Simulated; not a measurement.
# Thickness series of a Mg/MoS2/ZrN junction, part 4 of 6

How fast does the current through Mg/MoS2/ZrN fall with each added layer? The lower electrode is Mg hcp(0001), the upper one ZrN rock salt(111); the barrier is MoS2 3R layers (two layers in the relaxed core). In the first transport cell, after relaxation, the nearest pair of electrode and barrier is Mg–S at 2.58 Å, along the normal, at the lower face and N–S at 3.24 Å, at a slant, too long for a bond, at the upper one. A gap without bonds adds to the barrier. All share a net of side 3.17 Å, which strains the lower electrode by -0.6 %, the upper one by -2.5 % and the barrier by +0.0 %, against typed lattice constants near PBE's. The first steps treat the bulk electrodes alone.

PBE+D3(BJ) DFT, plane waves, PAW files (the session's first sound run).

So far, transmission at the Fermi level (a spin, zone mean): step 5 (transmission over a wide range of energy) 5.7e-4.

**6. Conductance, atomic planes in the barrier 3, gap between the electrodes 8.39 Å**

Level of this step: PBE DFT, plane waves, PAW files; ballistic transmission by layer matching between semi-infinite leads.

System of this step: Mg/MoS2/ZrN. The cell holds 29 atoms: 11 Mg, 2 S, 1 Mo, 8 N and 7 Zr. Cell: a = 3.170 Å, b = 3.170 Å, c = 65.827 Å, α = 90.0°, β = 90.0°, γ = 120.0°. Regions: left electrode, 11 atoms (11 Mg); barrier, 3 atoms (2 S and 1 Mo); right electrode, 15 atoms (8 N and 7 Zr). Vacuum lies along c.

The conductance needs T(E) within ten thermal energies of the Fermi level, on steps under 1.5 kT, and a finer mesh (30×30), since the current can rest on few wavevectors.

Contents of input.yaml:

```yaml
crystal:
  lattice:
    - [3.17, 0.0, 0.0]
    - [-1.585, 2.74530053, 0.0]
    - [0.0, 0.0, 65.8265359825]
  atoms:
    - { symbol: Mg, position: [0.0, 0.0, 0.1063400936] }
    - { symbol: Mg, position: [0.33333333, 0.66666667, 0.144696723] }
    - { symbol: Mg, position: [0.0, 0.0, 0.1830533524] }
    - { symbol: Mg, position: [0.33333333, 0.66666667, 0.2214099818] }
    - { symbol: Mg, position: [0.0, 0.0, 0.2597666112] }
    - { symbol: Mg, position: [0.33333333, 0.66666667, 0.2981232406] }
    - { symbol: Mg, position: [0.0, 0.0, 0.33647987] }
    - { symbol: Mg, position: [0.33333333, 0.66666667, 0.3748364994] }
    - { symbol: Mg, position: [0.0, 0.0, 0.4131931288] }
    - { symbol: Mg, position: [0.33333333, 0.66666667, 0.4515497582] }
    - { symbol: Mg, position: [0.0, 0.0, 0.4893145089] }
    - { symbol: S, position: [0.0, 0.0, 0.528554479] }
    - { symbol: Mo, position: [0.66666667, 0.33333333, 0.5524793549] }
    - { symbol: S, position: [0.0, 0.0, 0.5761879638] }
    - { symbol: "N", position: [0.33333333, 0.66666667, 0.6167370019] }
    - { symbol: Zr, position: [0.66666667, 0.33333333, 0.6300531123] }
    - { symbol: "N", position: [0.0, 0.0, 0.650330558] }
    - { symbol: Zr, position: [0.33333333, 0.66666667, 0.6706080037] }
    - { symbol: "N", position: [0.66666667, 0.33333333, 0.6908854494] }
    - { symbol: Zr, position: [0.0, 0.0, 0.7111628951] }
    - { symbol: "N", position: [0.33333333, 0.66666667, 0.7314403408] }
    - { symbol: Zr, position: [0.66666667, 0.33333333, 0.7517177865] }
    - { symbol: "N", position: [0.0, 0.0, 0.7719952322] }
    - { symbol: Zr, position: [0.33333333, 0.66666667, 0.7922726779] }
    - { symbol: "N", position: [0.66666667, 0.33333333, 0.8125501236] }
    - { symbol: Zr, position: [0.0, 0.0, 0.8328275693] }
    - { symbol: "N", position: [0.33333333, 0.66666667, 0.853105015] }
    - { symbol: Zr, position: [0.66666667, 0.33333333, 0.8733824607] }
    - { symbol: "N", position: [0.0, 0.0, 0.8936599064] }
kpoints:
  mp_grid: { grid: [12, 12, 1] }
scf:
  occupations: { method: fermi_dirac, width: 0.1 }
  max_iter: 150
hamiltonian:
  xc: pbe
output:
  transmission:
    kmesh: [30, 30]
    e_range: [-0.26, 0.27]
    de: 0.0375
    leads: [[4, 6], [21, 23]]
```

The run is started by

```
> dft run input.yaml --threads 4 --pin off --max-ram 10240MiB --backend cpu --events-out ev --progress --plain --runs-dir out
```

Numbers of over 12 decimals in the logs are rounded to 6 here.

Log:

```text
[...]
Crystal: 29 atoms, lattice volume = 572.862 Å³
Basis set: ecut = 420 eV, 11175 PW (Γ)
Bands: 159, of which v1, the nominal top of the filled ones, is band 130 counted from 1 (129 counted from 0)
Symmetry: 6 space group operations
[...]
k-points: 19 of 144 (time reversal used)
[...]
SCF iter   1: F=—  HF=-60308.752431 eV  |F-HF|=—  |Δ(HF+E_count)|=         —  Δρ=2.44e-2  dr2=1.66e3  ethr=1.77e-3  ⟨swp⟩=10.4  Hψ=15312  notcnv=0  defer=6
[...]
SCF iter  12: F=-60303.960348 eV  HF=-60303.960348 eV  |F-HF|=2.91e-8  |Δ(HF+E_count)|=   3.62e-8  Δρ=1.93e-6  dr2=5.25e-8  ethr=3.85e-11  ⟨swp⟩=24.1  Hψ=12261  notcnv=0
SCF 1 converged in 12 iterations: F = -60303.960348 eV  dr2 = 5.25e-8
[...]
transmission: 506 of 5005 steps passed
transmission: 1001 of 5005 steps passed
[...]
transmission: 5005 of 5005 steps passed
SCF converged after 12 iterations
Free energy (F): -60303.960348 eV
[...]
Internal energy: -60303.614048 eV  (E = F + TS)
E sigma→0 (E₀):  -60303.787198 eV
Entropy (-TS):   -0.346300 eV (-11.941 meV/atom)
Fermi energy:    7.654418 eV
[...]
--- Band table (eV; the first three rows and the last of 19) ---
  k-point 0: bands = [... 126 lower, 7.0520, 7.3277, 7.3277, 7.3586, 7.6836, 7.6836, 7.8732, 7.9366, ... 25 higher]
  k-point 1: bands = [... 126 lower, 7.0652, 7.0918, 7.3155, 7.3897, 7.6949, 7.8268, 7.8427, 8.0065, ... 25 higher]
  k-point 2: bands = [... 126 lower, 6.5678, 7.0237, 7.2769, 7.3121, 7.4579, 8.0616, 8.1398, 8.1765, ... 25 higher]
  k-point 18: bands = [... 126 lower, 7.5428, 7.6052, 7.6105, 7.7416, 7.9206, 7.9646, 8.0438, 8.1617, ... 25 higher]
--- Transmission ---
  basis      : 85 plane waves across, 55 finite elements along
  points     : 91, standing for a mesh of 30 x 30
  filling    : by the input's occupations and mesh, since the crystals that have channels conduct as metals do. If one of these is a semiconductor, that mesh has misplaced its level
[...]
filled         : 45.1 meV under the level at which it is neutral
    channels       : 8.944444e-1 a spin
    conductance    : 7.6464e14 S/m² at 300 K; may be off by some 0.0 % by where its bands' edges are placed, 7.9 % from the k-mesh, 1.4 % from the distance to neutral
    slowest decay  : 0.0141 /Å at (0.2333, 0.1000)
  crystal 1  : Zr1N1, at the sites [21, 23], period 2.6696 Å, over 18.69 Å; its Hamiltonian steps by up to 6.2 meV
[...]
filled         : 30.9 meV under the level at which it is neutral
    channels       : 1.293333e0 a spin
[...]
slowest decay  : 0.1698 /Å at (0.3333, 0.3000)
  junction   : crystal 0 to crystal 1, 19.06 to 49.33 Å
    transmission   : 7.281917e-3 a spin
    conductance    : 6.4380e12 S/m² at 300 K (5.7338e12 on every other point, 6.4311e12 on every other energy)
    error estimate : 0.1 % from the energy spacing and 0.0 % from band edges of the leads and from resonances (wavevectors taken as independent; lower de), 11.0 % from the k-mesh, 15.0 % from the steps of its leads' Hamiltonians or their offsets (lay more layers), 9.8 % from the distance to neutral
    resistance     : 1.5424e-1 Ω µm² beyond half of each lead's own
```

The job ended after 3.1 min (4 threads of Arm Neoverse V2, shared host; peak memory 2.7 GiB; 11 min of CPU time).

This step gave:

```yaml
free_energy: -60303.9603 eV
fermi_energy: 7.654 eV
transmission_at_the_fermi_level_a_spin_zone_mean: 0.007282
channels_of_the_lower_lead: 0.8944
channels_of_the_upper_lead: 1.293
potential_step_in_the_lower_lead: 34.3 meV
ballistic_conductance_of_the_lower_lead: 7.65e14 S/m²
potential_step_in_the_upper_lead: 6.2 meV
ballistic_conductance_of_the_upper_lead: 1.15e15 S/m²
junction_conductance: 6.44e12 S/m²
error_estimates_by_source_in_the_log_s_order: 0.1, 0, 11, 15, 9.8 %
resistance_area_product_beyond_the_leads: 0.1542 Ω um²
```

One spin. Transmission, zone mean against energy, zero at the Fermi level:

```
energy (eV)  transmission, zone mean
     -0.260                  0.00552
     -0.223                  0.00578
     -0.185                  0.00605
     -0.147                  0.00605
     -0.110                  0.00622
     -0.072                  0.00632
     -0.035                  0.00668
      0.003                  0.00728
      0.040                  0.00771
      0.077                  0.00855
      0.115                  0.00887
      0.152                  0.00961
      0.190                   0.0107
      0.228                   0.0113
      0.265                   0.0109
```

One spin. The open channels, zone mean by energy, zero at the Fermi level:

```csv
energy (eV),lower lead,upper lead
-0.260,0.814,1.15
-0.223,0.848,1.17
-0.185,0.794,1.21
-0.147,0.808,1.23
-0.110,0.781,1.23
-0.072,0.801,1.24
-0.035,0.841,1.25
0.003,0.894,1.29
0.040,0.874,1.29
0.077,0.848,1.36
0.115,0.874,1.37
0.152,0.954,1.35
0.190,0.963,1.39
0.228,0.937,1.45
0.265,0.923,1.44
```

Transmission over k1 and k2. At 0.0025 eV from the Fermi level.

Values in units of 1e-2, 12 rows by 16 columns, each cell a mean:
```
0.3 0.2 0.6 1.5 1.9 1.8 1.2 0.4 0.3 0.2 0.1 0.0 0.2 0.1 0.0 0.1
0.2 0.9 1.4 1.8 1.9 1.9 1.5 1.6 1.2 0.7 0.3 0.0 0.0 0.0 0.0 0.0
0.9 2.0 1.9 0.4 0.1 0.5 0.6 0.3 0.5 1.5 2.0 1.1 0.4 0.1 0.0 0.3
0.7 2.3 2.2 0.1 1.0 1.1 0.6 0.8 1.0 0.5 1.0 2.7 1.4 0.2 0.0 0.0
0.3 1.5 1.7 0.2 0.9 0.5 0.2 0.1 0.2 0.6 0.8 0.4 1.8 1.4 0.1 0.1
0.4 0.5 1.4 0.4 0.8 0.7 0.1 0.2 0.2 0.2 0.6 0.9 0.5 1.4 0.5 0.4
0.3 0.2 0.9 1.6 0.4 0.9 0.5 0.2 0.1 0.0 0.4 0.8 0.5 0.9 1.6 0.3
0.0 0.1 0.3 1.5 2.1 0.6 0.8 0.8 0.3 0.4 0.4 0.8 0.8 0.4 2.6 1.3
0.4 0.0 0.0 0.4 1.5 2.6 0.9 0.4 0.9 0.8 0.9 1.0 0.2 0.6 2.9 1.6
0.3 0.1 0.0 0.1 0.3 0.8 1.7 1.4 0.7 0.4 0.2 0.0 0.5 1.4 1.8 1.4
0.1 0.0 0.0 0.0 0.0 0.0 0.1 0.4 0.9 1.6 2.5 3.0 2.3 1.6 0.8 0.1
0.4 0.2 0.0 0.3 0.4 0.1 0.1 0.4 0.4 0.3 0.7 1.1 1.1 0.7 0.1 0.4
```
Columns: k1 (b1) from -0.5 to 0.467; rows upwards: k2 (b2) from -0.5 to 0.467.

G = 6.4e12 S/m² (1/G = 0.155 Ω µm²). The largest error estimate is 15 %, from the leads' potential steps. In the worse lead the potential repeats within 34 meV, which the program flags as too much for a lead, so G carries that doubt. By hand, Landauer's formula with T at one energy: G = (e²/h) ΣT / A = 3.874e-5 S × 0.0146 / 8.703 Å² = 6.5e12 S/m², with T summed over both spins. The printed value averages T over the Fermi window and is 0.99 times this.

**7. Conductance on a fine mesh, 32 atoms**

System of this step: Mg/MoS2/ZrN. The cell holds 32 atoms: 11 Mg, 4 S, 2 Mo, 8 N and 7 Zr. Cell: a = 3.170 Å, b = 3.170 Å, c = 71.780 Å, α = 90.0°, β = 90.0°, γ = 120.0°. Regions: left electrode, 11 atoms (11 Mg); barrier, 6 atoms (4 S and 2 Mo); right electrode, 15 atoms (8 N and 7 Zr). Vacuum lies along c.

Barrier layers are added or taken out in the middle, and the relaxed faces stay.

Contents of input.yaml:

```yaml
crystal:
  lattice:
    - [3.17, 0.0, 0.0]
    - [-1.585, 2.74530053, 0.0]
    - [0.0, 0.0, 71.78013551]
  atoms:
    - { symbol: Mg, position: [0.0, 0.0, 0.0975200165] }
    - { symbol: Mg, position: [0.33333333, 0.66666667, 0.1326952642] }
    - { symbol: Mg, position: [0.0, 0.0, 0.1678705119] }
    - { symbol: Mg, position: [0.33333333, 0.66666667, 0.2030457595] }
    - { symbol: Mg, position: [0.0, 0.0, 0.2382210072] }
    - { symbol: Mg, position: [0.33333333, 0.66666667, 0.2733962549] }
    - { symbol: Mg, position: [0.0, 0.0, 0.3085715026] }
    - { symbol: Mg, position: [0.33333333, 0.66666667, 0.3437467502] }
    - { symbol: Mg, position: [0.0, 0.0, 0.3789219979] }
    - { symbol: Mg, position: [0.33333333, 0.66666667, 0.4140972456] }
    - { symbol: Mg, position: [0.0, 0.0, 0.4487297063] }
    - { symbol: S, position: [0.0, 0.0, 0.4847150285] }
    - { symbol: Mo, position: [0.66666667, 0.33333333, 0.5066555235] }
    - { symbol: S, position: [0.0, 0.0, 0.5284102612] }
    - { symbol: S, position: [0.66666667, 0.33333333, 0.5679526936] }
    - { symbol: Mo, position: [0.33333333, 0.66666667, 0.5895976841] }
    - { symbol: S, position: [0.66666667, 0.33333333, 0.6113398498] }
    - { symbol: "N", position: [0.0, 0.0, 0.648525663] }
    - { symbol: Zr, position: [0.33333333, 0.66666667, 0.6607373065] }
    - { symbol: "N", position: [0.66666667, 0.33333333, 0.6793328971] }
    - { symbol: Zr, position: [0.0, 0.0, 0.6979284876] }
    - { symbol: "N", position: [0.33333333, 0.66666667, 0.7165240781] }
    - { symbol: Zr, position: [0.66666667, 0.33333333, 0.7351196687] }
    - { symbol: "N", position: [0.0, 0.0, 0.7537152592] }
    - { symbol: Zr, position: [0.33333333, 0.66666667, 0.7723108497] }
    - { symbol: "N", position: [0.66666667, 0.33333333, 0.7909064403] }
    - { symbol: Zr, position: [0.0, 0.0, 0.8095020308] }
    - { symbol: "N", position: [0.33333333, 0.66666667, 0.8280976213] }
    - { symbol: Zr, position: [0.66666667, 0.33333333, 0.8466932119] }
    - { symbol: "N", position: [0.0, 0.0, 0.8652888024] }
    - { symbol: Zr, position: [0.33333333, 0.66666667, 0.883884393] }
    - { symbol: "N", position: [0.66666667, 0.33333333, 0.9024799835] }
kpoints:
  mp_grid: { grid: [12, 12, 1] }
scf:
  occupations: { method: fermi_dirac, width: 0.1 }
  max_iter: 150
hamiltonian:
  xc: pbe
output:
  transmission:
    kmesh: [30, 30]
    e_range: [-0.26, 0.27]
    de: 0.0375
    leads: [[4, 6], [24, 26]]
```

Log:

```text
[...]
Crystal: 32 atoms, lattice volume = 624.674 Å³
Basis set: ecut = 420 eV, 12167 PW (Γ)
Bands: 175, of which v1, the nominal top of the filled ones, is band 143 counted from 1 (142 counted from 0)
Symmetry: 6 space group operations
[...]
k-points: 19 of 144 (time reversal used)
[...]
SCF iter   1: F=—  HF=-67072.251314 eV  |F-HF|=—  |Δ(HF+E_count)|=         —  Δρ=2.52e-2  dr2=2.30e3  ethr=1.77e-3  ⟨swp⟩=10.3  Hψ=16894  notcnv=0  defer=3
[...]
SCF iter  14: F=-67066.607764 eV  HF=-67066.607764 eV  |F-HF|=7.01e-8  |Δ(HF+E_count)|=   6.43e-9  Δρ=1.30e-6  dr2=8.33e-8  ethr=3.50e-11  ⟨swp⟩=20.9  Hψ=13251  notcnv=0
SCF 1 converged in 14 iterations: F = -67066.607764 eV  dr2 = 8.33e-8
[...]
transmission: 578 of 5733 steps passed
transmission: 1147 of 5733 steps passed
[...]
transmission: 5733 of 5733 steps passed
SCF converged after 14 iterations
Free energy (F): -67066.607764 eV
[...]
Internal energy: -67066.249017 eV  (E = F + TS)
E sigma→0 (E₀):  -67066.428390 eV
Entropy (-TS):   -0.358747 eV (-11.211 meV/atom)
Fermi energy:    7.957259 eV
[...]
--- Band table (eV; the first three rows and the last of 19) ---
  k-point 0: bands = [... 139 lower, 7.6307, 7.6307, 7.6494, 7.9891, 7.9891, 8.0219, 8.2081, 8.2279, ... 28 higher]
  k-point 1: bands = [... 139 lower, 7.3730, 7.6181, 7.6859, 7.8664, 8.0151, 8.1324, 8.1596, 8.2927, ... 28 higher]
  k-point 2: bands = [... 139 lower, 7.3103, 7.4708, 7.5617, 7.6146, 7.7751, 8.3733, 8.4227, 8.4569, ... 28 higher]
  k-point 18: bands = [... 139 lower, 7.8441, 7.9054, 7.9055, 8.0427, 8.1841, 8.2446, 8.2935, 8.3433, ... 28 higher]
--- Transmission ---
  basis      : 85 plane waves across, 63 finite elements along
  points     : 91, standing for a mesh of 30 x 30
[...]
filled         : 42.9 meV under the level at which it is neutral
    channels       : 8.944444e-1 a spin
[...]
slowest decay  : 0.0146 /Å at (0.2333, 0.1000)
[...]
filled         : 29.3 meV under the level at which it is neutral
    channels       : 1.300000e0 a spin
[...]
slowest decay  : 0.1689 /Å at (0.3333, 0.3000)
  junction   : crystal 0 to crystal 1, 19.06 to 55.59 Å
    transmission   : 5.125263e-4 a spin
[...]
resistance     : 1.9523e0 Ω µm² beyond half of each lead's own
```

The job ended after 3.8 min (4 threads; peak memory 3.2 GiB; 13 min of CPU time).

Numbers from this step:

| Property | Result |
| --- | --- |
| free energy | -67066.6078 eV |
| Fermi energy | 7.957 eV |
| transmission at the Fermi level (a spin, zone mean) | 5.13e-4 |
| channels of the upper lead | 1.3 |
| potential step in the lower lead | 34.4 meV |
| ballistic conductance of the lower lead | 7.66e14 S/m² |
| potential step in the upper lead | 66.2 meV |
| junction conductance | 5.12e11 S/m² |
| error estimates by source, in the log's order | 2.5, 0, 24.2, 105.2, 1 % |
| resistance-area product beyond the leads | 1.952 Ω um² |

One spin. Table of transmission, zone mean by energy, zero at the Fermi level:

| energy (eV) | transmission, zone mean |
| --- | --- |
| -0.260 | 0.00238 |
| -0.223 | 0.00208 |
| -0.185 | 0.00107 |
| -0.147 | 0.00111 |
| -0.110 | 0.00110 |
| -0.072 | 7.8e-4 |
| -0.035 | 5.4e-4 |
| 0.003 | 5.1e-4 |
| 0.040 | 5.8e-4 |
| 0.077 | 5.9e-4 |
| 0.115 | 5.7e-4 |
| 0.152 | 6.6e-4 |
| 0.190 | 8.6e-4 |
| 0.228 | 7.7e-4 |
| 0.265 | 6.4e-4 |

One spin. The open channels, zone mean by energy, zero at the Fermi level:

| energy (eV) | lower lead | upper lead |
| --- | --- | --- |
| -0.260 | 0.814 | 1.15 |
| -0.223 | 0.848 | 1.17 |
| -0.185 | 0.808 | 1.21 |
| -0.147 | 0.808 | 1.23 |
| -0.110 | 0.781 | 1.23 |
| -0.072 | 0.801 | 1.25 |
| -0.035 | 0.841 | 1.25 |
| 0.003 | 0.894 | 1.3 |
| 0.040 | 0.874 | 1.29 |
| 0.077 | 0.861 | 1.37 |
| 0.115 | 0.874 | 1.37 |
| 0.152 | 0.954 | 1.35 |
| 0.190 | 0.963 | 1.39 |
| 0.228 | 0.937 | 1.45 |
| 0.265 | 0.923 | 1.44 |

Transmission over k1 and k2. At 0.0025 eV from the Fermi level.

Values in units of 1e-3, 12 rows by 16 columns, each cell a mean:
```
0.0 0.0 0.1 0.5 1.0 0.9 0.4 0.0 0.0 0.0 0.0 0.0 0.1 0.0 0.0 0.0
0.1 0.1 0.2 0.8 1.5 1.9 1.0 0.6 0.2 0.1 0.1 0.0 0.0 0.0 0.0 0.0
0.2 0.9 1.1 0.2 0.1 0.3 0.3 0.1 0.2 0.7 1.1 0.5 0.1 0.0 0.0 0.1
0.2 1.4 2.2 0.0 0.5 0.3 0.2 0.2 0.3 0.3 0.9 2.2 0.7 0.1 0.0 0.0
0.1 0.6 1.1 0.2 0.5 0.2 1.7 2.3 1.5 0.4 0.5 0.4 1.1 0.4 0.0 0.0
0.0 0.0 0.4 0.2 0.4 0.2 2.2 4.2 6.0 2.4 0.4 0.4 0.3 0.4 0.0 0.0
0.0 0.0 0.1 0.6 0.2 0.4 0.5 1.9 4.4 2.7 1.2 0.3 0.2 0.5 0.4 0.0
0.0 0.0 0.1 0.6 1.6 0.6 0.4 0.4 0.9 1.2 0.3 0.3 0.5 0.4 2.0 0.4
0.1 0.0 0.0 0.1 0.7 2.0 0.7 0.2 0.4 0.4 0.5 0.5 0.1 0.5 2.3 0.7
0.1 0.0 0.0 0.0 0.1 0.3 0.7 0.5 0.3 0.3 0.1 0.0 0.3 0.6 0.7 0.4
0.0 0.0 0.0 0.0 0.0 0.0 0.0 0.0 0.1 0.6 1.9 2.5 1.4 0.4 0.1 0.0
0.0 0.0 0.0 0.1 0.1 0.0 0.0 0.0 0.0 0.0 0.2 0.4 0.4 0.2 0.0 0.0
```
Columns: k1 (b1) from -0.5 to 0.467; rows upwards: k2 (b2) from -0.5 to 0.467.

G = 5.1e11 S/m² (1/G = 1.95 Ω µm²), 0.080 times the step before of this kind. The largest error estimate is 105 %, from the leads' potential steps. In the worse lead the potential repeats within 66 meV, which the program flags as too much for a lead, so G carries that doubt.

[end of part 4 of 6]

[Logs are printed without paths, hosts, clocks, repeated set-up lines and the standing remarks that a program may print on its own settings, such as how far it seeks lower states.]

[Hosts, paths, dates, database ids (printed as entryN), source tags and the programs' standing remarks are cut or masked in the printed files.]
